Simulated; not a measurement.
## Structural relaxation of random alloy of the zinc-blende GaP-InP line, x = 0.375 (64 atoms)

Aim: bring random alloy of the zinc-blende GaP-InP line, x = 0.375 (64 atoms) to a nearby minimum of the energy and see what moves.

Program: an electronic-structure code. Level of theory: Kohn-Sham DFT, PBE, PAW (set soft_2), plane waves. Results are calculated unless marked as measured.

## (1) Starting point

The cell holds 64 atoms: 20 Ga, 32 P and 12 In. Cell: a = 11.357 Å, b = 11.357 Å, c = 11.357 Å, α = 90.0°, β = 90.0°, γ = 90.0°. It derives from GaP (zinc-blende GaP-InP) and InP, repeated 2×2×2. Zinc-blende GaP-InP: 64 atoms, 12 of 32 Ga sites given to In at random, cell and internal coordinates interpolated linearly between the end members (Vegard's rule); not relaxed, displaced by a Gaussian of 0.02 Å. Lattice constants are starting values near those of PBE.

What the set-up can't give: The host structure and its lattice constant were typed by rule, without a check against the phase diagram. Only the Γ point is sampled in the main run, in a cell whose shortest periodic width is 11 Å.

## (2) Single point at the start

The forces at the start show how far the geometry lies from a minimum of this functional.

Input file input.yaml:

```yaml
crystal:
  lattice:
    - [11.3575, 0.0, 0.0]
    - [0.0, 11.3575, 0.0]
    - [0.0, 0.0, 11.3575]
  atoms:
    - { symbol: Ga, position: [0.00286, 0.99892, 0.99907] }
    - { symbol: P, position: [0.12311, 0.12652, 0.12095] }
    - { symbol: In, position: [0.00307, 0.24866, 0.25056] }
    - { symbol: P, position: [0.12456, 0.37757, 0.37137] }
    - { symbol: In, position: [0.24943, 0.99932, 0.252] }
    - { symbol: P, position: [0.37306, 0.1247, 0.37345] }
    - { symbol: Ga, position: [0.25007, 0.25103, 0.99806] }
    - { symbol: P, position: [0.37702, 0.37659, 0.12588] }
    - { symbol: Ga, position: [0.00159, 0.9988, 0.49978] }
    - { symbol: P, position: [0.12335, 0.12453, 0.62593] }
    - { symbol: Ga, position: [0.99878, 0.2493, 0.74879] }
    - { symbol: P, position: [0.12351, 0.37382, 0.87498] }
    - { symbol: In, position: [0.24803, 0.00041, 0.75292] }
    - { symbol: P, position: [0.37631, 0.12466, 0.87344] }
    - { symbol: Ga, position: [0.24868, 0.25298, 0.50009] }
    - { symbol: P, position: [0.37388, 0.37534, 0.6287] }
    - { symbol: In, position: [0.00021, 0.50109, 0.00053] }
    - { symbol: P, position: [0.12438, 0.62299, 0.12438] }
    - { symbol: Ga, position: [0.99963, 0.75103, 0.25148] }
    - { symbol: P, position: [0.12664, 0.8755, 0.37656] }
    - { symbol: In, position: [0.24867, 0.50221, 0.2509] }
    - { symbol: P, position: [0.37448, 0.62586, 0.37487] }
    - { symbol: In, position: [0.25199, 0.75268, 0.00385] }
    - { symbol: P, position: [0.37254, 0.87246, 0.12411] }
    - { symbol: Ga, position: [0.00028, 0.50154, 0.50056] }
    - { symbol: P, position: [0.12144, 0.62446, 0.62646] }
    - { symbol: Ga, position: [0.00041, 0.75134, 0.74961] }
    - { symbol: P, position: [0.12465, 0.87533, 0.87572] }
    - { symbol: In, position: [0.25035, 0.50021, 0.74882] }
    - { symbol: P, position: [0.37566, 0.62521, 0.87699] }
    - { symbol: Ga, position: [0.25211, 0.75033, 0.49934] }
    - { symbol: P, position: [0.37388, 0.87575, 0.62514] }
    - { symbol: Ga, position: [0.49939, 8.0e-05, 0.99891] }
    - { symbol: P, position: [0.62623, 0.12421, 0.12716] }
    - { symbol: Ga, position: [0.50071, 0.25105, 0.24807] }
    - { symbol: P, position: [0.6253, 0.3763, 0.37332] }
    - { symbol: In, position: [0.74953, 6.0e-05, 0.24758] }
    - { symbol: P, position: [0.87555, 0.12649, 0.37349] }
    - { symbol: Ga, position: [0.75062, 0.24769, 0.99993] }
    - { symbol: P, position: [0.87215, 0.37697, 0.12572] }
    - { symbol: In, position: [0.49996, 0.99863, 0.50224] }
    - { symbol: P, position: [0.62846, 0.12173, 0.62718] }
    - { symbol: Ga, position: [0.50287, 0.2506, 0.74789] }
    - { symbol: P, position: [0.62652, 0.37468, 0.87394] }
    - { symbol: In, position: [0.74783, 0.00097, 0.7514] }
    - { symbol: P, position: [0.8739, 0.12592, 0.87298] }
    - { symbol: In, position: [0.75141, 0.25008, 0.49967] }
    - { symbol: P, position: [0.87482, 0.37653, 0.62632] }
    - { symbol: Ga, position: [0.50093, 0.50024, 0.00014] }
    - { symbol: P, position: [0.62609, 0.62541, 0.1262] }
    - { symbol: Ga, position: [0.49945, 0.74571, 0.25183] }
    - { symbol: P, position: [0.62885, 0.87578, 0.37482] }
    - { symbol: Ga, position: [0.74976, 0.49979, 0.25003] }
    - { symbol: P, position: [0.87302, 0.62409, 0.37324] }
    - { symbol: Ga, position: [0.75044, 0.74948, 0.00087] }
    - { symbol: P, position: [0.87469, 0.87674, 0.12538] }
    - { symbol: Ga, position: [0.50386, 0.49666, 0.49886] }
    - { symbol: P, position: [0.62659, 0.62945, 0.62456] }
    - { symbol: In, position: [0.50008, 0.7496, 0.75234] }
    - { symbol: P, position: [0.62449, 0.8762, 0.87444] }
    - { symbol: Ga, position: [0.74776, 0.50055, 0.75089] }
    - { symbol: P, position: [0.87728, 0.62481, 0.87391] }
    - { symbol: Ga, position: [0.75099, 0.75042, 0.50049] }
    - { symbol: P, position: [0.87487, 0.87704, 0.62565] }
kpoints:
  mp_grid: { grid: [1, 1, 1] }
hamiltonian:
  xc: pbe
scf:
  occupations: { method: fermi_dirac, width: 0.025 }
output:
  forces: true
```

On the command line:

```
> dft run input.yaml --threads 4 --pin off --max-ram 8192MiB --backend cpu --events-out ev --progress --plain --runs-dir out
```

Numbers of over 12 decimals in the logs are rounded to 6 here.

What it wrote:

```text
Engine: dft, x86_64-unknown-linux-gnu
Pseudopotentials: kind: paw
Pseudopotential: Ga, paw, valence charge 13, recommended cutoff 420 eV (normal), Ga.paw
Pseudopotential: P, paw, valence charge 5, recommended cutoff 420 eV (normal), P.paw
Pseudopotential: In, paw, valence charge 13, recommended cutoff 420 eV (normal), In.paw
[... 5 lines on functional and potentials left out ...]
Crystal: 64 atoms, lattice volume = 1465.036 Å³
Basis set: ecut = 420 eV, 28545 PW (Γ), exchange–correlation on 160×160×160 points (8 copies of the dense FFT grid, shifted against one another)
Bands: 352, of which v1, the nominal top of the filled ones, is band 288 counted from 1 (287 counted from 0)
Symmetry: 1 space group operations
Space group: P1 (ITA 1), of the structure as read, at distance tolerance 1.1e-4 Å
k-points: 1
[... 7 lines on functional and potentials left out ...]
Initial density: superposition of atomic densities (neutral atoms: chi_scale 0, normalization atom), corrected by the library's trained network
Initial wavefunctions: pseudopotential atomic-orbital guess
Functional: x = pbe(κ = 0.804, μ = 0.219515), c = pbe(β = 0.066725)
SCF iter   1: F=—  HF=-167030.019577 eV  |F-HF|=—  |Δ(HF+E_count)|=         —  Δρ=1.40e-3  dr2=2.56e-2  ethr=1.77e-3  ⟨swp⟩=8.0  Hψ=1533  notcnv=0  defer=14
preconditioner: auto → Resta (q_TF=auto, 2.335 Å⁻¹)  ε∞=3.9  [insulator: Δε(μ)=0.945 eV  Ē_g=13.585 eV  σ=0.025 eV  W_gap=1.00  n_scr=304 (ndim 8)  ℏωp=23.3 eV  f_vac=0.020  D(μ)=0.00/eV (n_scr^D=0)  ε∞_Penn≈3.9]
SCF iter   2: F=—  HF=-167029.969634 eV  |F-HF|=—  |Δ(HF+E_count)|=   4.99e-2  Δρ=5.84e-4  dr2=5.64e-3  ethr=4.44e-6  ⟨swp⟩=3.0  Hψ=773  notcnv=0  defer=54
SCF iter   3: F=—  HF=-167029.970777 eV  |F-HF|=—  |Δ(HF+E_count)|=   1.14e-3  Δρ=3.52e-4  dr2=1.11e-3  ethr=9.79e-7  ⟨swp⟩=2.0  Hψ=596  notcnv=0  defer=35
automatic band count: iteration 3 solves 333 bands in place of 352: the levels show a gap, and the empty bands left out lie too high to hold charge; the band table lists the bands solved (type scf.n_extra_bands for more)
SCF iter   4: F=—  HF=-167029.969880 eV  |F-HF|=—  |Δ(HF+E_count)|=   8.97e-4  Δρ=1.17e-4  dr2=1.70e-4  ethr=1.93e-7  ⟨swp⟩=2.0  Hψ=586  notcnv=0  defer=35
SCF iter   5: F=—  HF=-167029.970015 eV  |F-HF|=—  |Δ(HF+E_count)|=   1.35e-4  Δρ=3.25e-5  dr2=1.68e-5  ethr=2.95e-8  ⟨swp⟩=2.0  Hψ=586  notcnv=0  defer=35
SCF iter   6: F=—  HF=-167029.968914 eV  |F-HF|=—  |Δ(HF+E_count)|=   1.10e-3  Δρ=1.36e-5  dr2=2.53e-6  ethr=2.91e-9  ⟨swp⟩=2.0  Hψ=586  notcnv=0  defer=35
SCF iter   7: F=—  HF=-167029.968916 eV  |F-HF|=—  |Δ(HF+E_count)|=   2.00e-6  Δρ=5.63e-6  dr2=6.91e-7  ethr=4.40e-10  ⟨swp⟩=2.0  Hψ=586  notcnv=0  defer=35
SCF iter   8: F=-167029.968916 eV  HF=-167029.968916 eV  |F-HF|=7.02e-8  |Δ(HF+E_count)|=   1.56e-7  Δρ=2.11e-6  dr2=6.18e-8  ethr=1.74e-11  ⟨swp⟩=3.0  Hψ=1308  notcnv=0
SCF 1 converged in 8 iterations: F = -167029.968916 eV  dr2 = 6.18e-8
  greatest PAW one-centre occupation: 0.995 electrons in one spin orbital (limit 2), on the Ga atom at site 56 (counted from 0), in its partial waves of l = 2
SCF converged after 8 iterations
Free energy (F): -167029.968916 eV
Harris-Foulkes:  -167029.968916 eV  (|F-HF|=7.02e-8)
Internal energy: -167029.968916 eV  (E = F + TS)
E sigma→0 (E₀):  -167029.968916 eV
Entropy (-TS):   -0.000000 eV (-0.000 meV/atom)
Fermi energy:    7.171293 eV
--- Per-component energies (eV) ---
  E_band       = -1995.425118
  E_kinetic    = 7475.933580
  E_local      = -61751.412259  (includes V_loc(G=0)·N_el)
  E_nonlocal   = 14005.826268
  E_hartree    = 27362.960536
  E_xc         = -5917.580338
  E_vxc        = -4276.722351  (∫ρ·V_xc dr)
  E_paw        = -107895.878372  (= ΣΔE_a)
  E_vpaw       = -12174.963397  (= ΣTr[D̂ρ^β])
  E_aug_tail   = -0.001947  (compensation charges beyond the density's cutoff)
  E_ewald      = -40309.816384
  E_smearing   = -0.000000  (= −TS)
  E_closure    = 0.000000  (closes the sum)
  Σ components = -167029.968916   (vs F -167029.968916, Δ=0.00e0)
--- Forces (eV/Å), atoms counted from 1 ---
  atom   1  Ga    -0.39280235     0.16076782    -0.07456230
  atom   2  P      0.52474046    -0.36885297    -1.27615118
  atom   3  In    -0.50279493     0.26679616    -0.32400385
  atom   4  P      0.00438323    -0.11672832     2.17564583
  atom   5  In    -0.13287355     0.21332604    -0.66745459
  atom   6  P      0.42119222     1.77908739     0.37248823
  atom   7  Ga     0.13706815    -0.01665017     0.02112977
  atom   8  P      0.52759029    -0.79760854    -0.86650798
  atom   9  Ga    -0.23494941     0.15654770     0.01801432
  atom  10  P     -0.64793766     0.89271297    -0.93008709
  atom  11  Ga     0.00268893     0.12523915     0.08521370
  atom  12  P      0.15459100    -1.43027063    -0.13553837
  atom  13  In     0.09208136     0.02643804    -0.34792052
  atom  14  P      0.84981327     0.97940580     0.89939584
[...]
atom  63  Ga     0.14927891     0.04643934    -0.12724111
  atom  64  P      0.82691103    -0.88885175    -0.80651536
  max |Σ_I F_I| component: 3.54e-6 eV/Å
```

Run time: 7.3 s. Hardware: 4 threads of Intel Xeon 6975P-C (Granite Rapids), shared host; peak memory 1.9 GiB; 24 s of CPU time.

Reading the cycles: dr2 is the Hartree energy of the density residual (eV), the measure of convergence; HF is the Harris–Foulkes estimate of the energy, which meets the free energy F at convergence.

Numbers from this run:

```yaml
free_energy: -167029.9689 eV
free_energy_per_atom: -2609.8433 eV/atom
scf_cycles: 8
r_m_s_force_component: 0.6642 eV/Å
longest_force: 2.476 eV/Å
fermi_energy: 7.171 eV
```

The r.m.s. force component of 0.66 eV/Å sets the starting point.

Length of the force by element:

```
element  coordination  atoms  mean length of the force (eV/Å)  spread   least   most
     Ga           all     20                            0.239   0.111  0.0893  0.478
     In           all     12                            0.524   0.225   0.187   1.08
      P           all     32                             1.49   0.500   0.160   2.48
```

## (3) Cell and atoms relaxed

Cell and atoms are freed together, to release stress as well as forces.

input.yaml: that of step 2 with these lines changed.

```diff
@@ -15 +15,5 @@
   forces: true
+relax:
+  f_tol: 0.04
+  max_steps: 150
+  cell: {}
```

What it wrote:

```text
[...]
Crystal: 64 atoms, lattice volume = 1465.036 Å³
Basis set: ecut = 420 eV, 28545 PW (Γ), exchange–correlation on 160×160×160 points (8 copies of the dense FFT grid, shifted against one another)
Bands: 352, of which v1, the nominal top of the filled ones, is band 288 counted from 1 (287 counted from 0)
Symmetry: 1 space group operations
[...]
k-points: 1
[...]
SCF iter   1: F=—  HF=-167030.019576 eV  |F-HF|=—  |Δ(HF+E_count)|=         —  Δρ=1.40e-3  dr2=2.56e-2  ethr=1.77e-3  ⟨swp⟩=8.0  Hψ=1533  notcnv=0  defer=14
[...]
SCF iter   8: F=-167029.968916 eV  HF=-167029.968916 eV  |F-HF|=6.96e-8  |Δ(HF+E_count)|=   1.66e-7  Δρ=2.10e-6  dr2=6.31e-8  ethr=1.74e-11  ⟨swp⟩=3.0  Hψ=1324  notcnv=0
SCF 1 converged in 8 iterations: F = -167029.968916 eV  dr2 = 6.31e-8
[...]
relax step   1: F+E_penalty+E_count = -167029.96891608 eV  Δ(F+E_penalty+E_count) = +0.000e0 eV  max|allowed force component| = 2.267e0 eV/Å  Δτ_max = 0.0000 Å  P = +1.212 GPa  Ω = 1465.036 Å³  (8 SCF iters, dr2 threshold 1.00e-7 eV, accepted)
[...]
relax step   2: F+E_penalty+E_count = -167033.54729613 eV  Δ(F+E_penalty+E_count) = -3.578e0 eV  max|allowed force component| = 2.413e-1 eV/Å  Δτ_max = 0.1965 Å  P = -0.855 GPa  Ω = 1484.662 Å³  energy of the carried Pulay correction = -4.801e-3 eV  (7 SCF iters, dr2 threshold 6.40e-6 eV, accepted)
[...]
relax step   3: F+E_penalty+E_count = -167033.66473965 eV  Δ(F+E_penalty+E_count) = -1.174e-1 eV  max|allowed force component| = 2.069e-2 eV/Å  Δτ_max = 0.0392 Å  P = -0.152 GPa  Ω = 1469.113 Å³  energy of the carried Pulay correction = -1.003e-3 eV  (6 SCF iters, dr2 threshold 3.64e-6 eV, accepted)
[...]
relax step   4: F+E_penalty+E_count = -167033.66771873 eV  Δ(F+E_penalty+E_count) = -2.979e-3 eV  max|allowed force component| = 4.808e-3 eV/Å  Δτ_max = 0.0045 Å  P = +0.001 GPa  Ω = 1465.870 Å³  energy of the carried Pulay correction = -2.053e-4 eV  (6 SCF iters, dr2 threshold 8.52e-8 eV, accepted)
[...]
relax step   5: F+E_penalty+E_count = -167033.66767808 eV  Δ(F+E_penalty+E_count) = +4.065e-5 eV  max|allowed force component| = 4.804e-3 eV/Å  Δτ_max = 0.0000 Å  P = +0.001 GPa  Ω = 1465.870 Å³  stress off target by 6.77e-3 GPa  SCF on the basis re-selected at this cell (its energy is not comparable with the rows above)  (5 SCF iters)
basis re-selected at this cell: Δ(F+E_penalty+E_count) = +4.065e-5 eV, ΔP = -0.000 GPa vs the last step (what re-selecting the basis moved, of the pressure what is left beyond the Pulay correction that the steps carried, after the strain that the cell walked since its last selection, [...]
SCF converged after 5 iterations
Free energy (F): -167033.667678 eV
[...]
Internal energy: -167033.667678 eV  (E = F + TS)
E sigma→0 (E₀):  -167033.667678 eV
Entropy (-TS):   -0.000000 eV (-0.000 meV/atom)
Fermi energy:    7.148502 eV
[...]
--- Forces (eV/Å), atoms counted from 1 ---
  atom   1  Ga     0.00087582    -0.00038267     0.00027070
  atom   2  P     -0.00004666    -0.00087059    -0.00079506
  atom   3  In     0.00092652     0.00043285    -0.00030591
  atom   4  P     -0.00192988     0.00107680     0.00294369
  atom   5  In    -0.00040887    -0.00269666    -0.00012513
  atom   6  P     -0.00266875     0.00337088    -0.00026272
  atom   7  Ga    -0.00260351     0.00257442    -0.00007485
  atom   8  P     -0.00318265     0.00033365    -0.00004910
  atom   9  Ga     0.00012617    -0.00082219    -0.00100733
  atom  10  P     -0.00023430     0.00138590    -0.00168408
  atom  11  Ga     0.00045600     0.00088778    -0.00085425
  atom  12  P      0.00078628    -0.00097261     0.00098239
  atom  13  In     0.00338085    -0.00144698     0.00162264
  atom  14  P     -0.00054367    -0.00273179    -0.00135228
[...]
atom  63  Ga    -0.00115689     0.00440475     0.00159166
  atom  64  P     -0.00276121     0.00026462    -0.00054488
  max |Σ_I F_I| component: 1.08e-6 eV/Å
--- Stress (GPa, compression-positive) ---
       -0.000138      -0.004395       0.001038
       -0.004395       0.000268       0.004560
        0.001038       0.004560       0.002517
  P = ⅓ Tr σ = 0.0009 GPa (0.009 kbar)
--- Relaxed structure (4 steps of the walk, 4 accepted, 1 SCFs on fresh bases) ---
  F+E_penalty+E_count = -167033.66767808 eV   max|allowed force component| = 4.804e-3 eV/Å   (the final SCF, on the basis selected at the relaxed cell)
  cell:  # Å, volume = 1465.8696 Å³
    - [11.359862, -0.00462842, 0.00217307]
    - [-0.00462842, 11.359777, 0.001245]
    - [0.00217307, 0.001245, 11.359326]
  atoms:
    - { symbol: Ga, position: [-0.00215281, 1.000168, 0.996823] }
    - { symbol: P, position: [0.126251, 0.123538, 0.110541] }
    - { symbol: In, position: [0.000670332, 0.249764, 0.250063] }
    - { symbol: P, position: [0.124101, 0.377906, 0.389520] }
[...]
- { symbol: P, position: [0.877322, 0.868962, 0.617271] }
```

The job ended after 29 s (4 threads; peak memory 1.9 GiB).

Relaxation path:

```
step  energy less that of the first step (eV)  largest force component (eV/Å)  pressure (GPa)  volume (Å³)
   1                                   0.0000                          2.2666            1.21      1465.04
   2                                  -3.5784                          0.2413           -0.85      1484.66
   3                                  -3.6958                          0.0207           -0.15      1469.11
   4                                  -3.6988                          0.0048            0.00      1465.87
  5*                                  -3.6988                          0.0048            0.00      1465.87
```

Relaxation steps marked * repeat the geometry before them on a plane-wave basis chosen anew for their cell, so energy and pressure can jump there.

| cell as run | before | after | change |
| --- | --- | --- | --- |
| a (Å) | 11.357 | 11.360 | +0.0 % |
| b (Å) | 11.357 | 11.360 | +0.0 % |
| c (Å) | 11.357 | 11.359 | +0.0 % |
| α (°) | 90.00 | 89.99 | -0.0 % |
| β (°) | 90.00 | 89.98 | -0.0 % |
| γ (°) | 90.00 | 90.05 | +0.1 % |
| volume (Å³/atom) | 22.89 | 22.90 | +0.1 % |

The atoms that moved most (Å, as changes of fractional coordinates times the final cell):

```csv
atom,dx,dy,dz,length
P24,0.216,0.041,0.048,0.225
P4,-0.005,0.004,0.206,0.206
P6,0.008,0.193,-0.008,0.194
P58,0.081,-0.156,-0.080,0.193
P62,-0.132,0.091,-0.084,0.181
P16,0.117,-0.063,-0.117,0.177
P60,0.015,-0.001,0.172,0.173
P52,-0.012,-0.170,0.017,0.172
```

The relaxation changed the energy by -57.8 meV/atom, and atoms moved by 0.12 Å r.m.s., 0.23 Å at most.

## (4) Distances and neighbours after relaxation

Bonds before and after, by the cutoffs listed below:

```
pair  bonds before  bonds after  mean before (Å)  mean after (Å)  spread before (Å)  spread after (Å)
P-Ga            80           80            2.461           2.406              0.024             0.017
P-In            48           48            2.457           2.555              0.030             0.013
```

Density 4.26 g/cm³, 22.90 Å³ an atom.

g(r), total and by pair (bins of 0.2 Å):

```
r (Å)  total   P-P  P-Ga   P-In  Ga-Ga  Ga-In  In-In
 2.30   1.51  0.00  4.84   0.00   0.00   0.00   0.00
 2.50   4.53  0.00  7.75  11.20   0.00   0.00   0.00
 2.70   0.00  0.00  0.00   0.00   0.00   0.00   0.00
 2.90   0.00  0.00  0.00   0.00   0.00   0.00   0.00
 3.10   0.00  0.00  0.00   0.00   0.00   0.00   0.00
 3.30   0.00  0.00  0.00   0.00   0.00   0.00   0.00
 3.50   0.00  0.00  0.00   0.00   0.00   0.00   0.00
 3.70   0.02  0.08  0.00   0.00   0.00   0.00   0.00
 3.90   3.16  7.01  0.00   0.00   8.02   4.97   1.02
 4.10   3.18  4.76  0.00   0.00   5.20   9.40  10.79
 4.30   0.43  1.71  0.00   0.00   0.00   0.00   0.00
 4.50   0.85  0.00  1.71   1.70   0.00   0.00   0.00
 4.70   3.17  0.00  6.17   6.66   0.00   0.00   0.00
 4.90   0.90  0.00  1.96   1.55   0.00   0.00   0.00
 5.10   0.00  0.00  0.00   0.00   0.00   0.00   0.00
 5.30   0.00  0.00  0.00   0.00   0.00   0.00   0.00
 5.50   0.40  0.93  0.00   0.00   0.75   0.47   1.04
 5.70   1.17  2.00  0.00   0.00   2.69   2.71   2.48
 5.90   0.19  0.47  0.18   0.00   0.00   0.14   0.00
 6.10   1.65  0.00  3.38   3.16   0.00   0.00   0.00
 6.30   1.10  0.00  2.08   2.42   0.00   0.00   0.00
 6.50   0.05  0.00  0.09   0.11   0.00   0.00   0.00
 6.70   0.23  0.93  0.00   0.00   0.00   0.00   0.00
 6.90   3.02  4.85  0.00   0.00   6.55   7.65   7.58
 7.10   1.28  3.06  0.11   0.15   2.11   2.01   0.49
 7.30   1.47  0.22  2.62   3.18   0.00   0.00   0.00
 7.50   1.20  0.00  2.60   2.04   0.00   0.00   0.00
 7.70   0.06  0.23  0.02   0.00   0.00   0.00   0.00
```

Bonds by pair of elements; cutoffs follow the first minimum of g(r), held within bounds set by covalent radii, and pairs that aren't listed don't count as bonded:

```
pair A-B  cutoff (Å)  bonds  mean length (Å)  spread (Å)  shortest (Å)  B about A  A about B
    P-Ga        2.83     80             2.41       0.017          2.37        2.5          4
    P-In        2.98     48             2.56       0.013          2.54        1.5          4
```

How many atoms have how many bonded neighbours:

```csv
element,mean,4
Ga,4,20
In,4,12
P,4,32
```

Bond angles (no mean is given where the spread exceeds 20°):

```csv
angle,count,mean (°),spread (°)
P-Ga-P,120,110,2.3
Ga-P-In,96,109,2.4
Ga-P-Ga,72,112,2.1
P-In-P,72,109,2.3
In-P-In,24,106,2
```

Rings of the network by King's shortest-path rule, up to 12 atoms, one path for each pair of neighbours; H, halogens, alkali and alkaline-earth atoms are left out, and the last column divides by all other atoms, bonded or not:

| ring size (atoms) | rings | per network atom |
| --- | --- | --- |
| 6 | 126 | 1.97 |

For some of the pairs, g(r) has its first main peak near 3.94 Å (P-P), 2.41 Å (P-Ga), 2.55 Å (P-In), 3.98 Å (Ga-Ga), 4.03 Å (Ga-In) and 4.06 Å (In-In). By these cutoffs all Ga atoms have 4, all In atoms have 4 and all P atoms have 4 bonded neighbours. The P-Ga-P angle averages 110° with a spread of 2°. All rings counted have 6 atoms.

(Part 1 of 3 ends here.)

[Logs are printed without paths, hosts, clocks, repeated set-up lines and the standing remarks that a program may print on its own settings, such as how far it seeks lower states.]

[Hosts, paths, dates, database ids (printed as entryN), source tags and the programs' standing remarks are cut or masked in the printed files.]
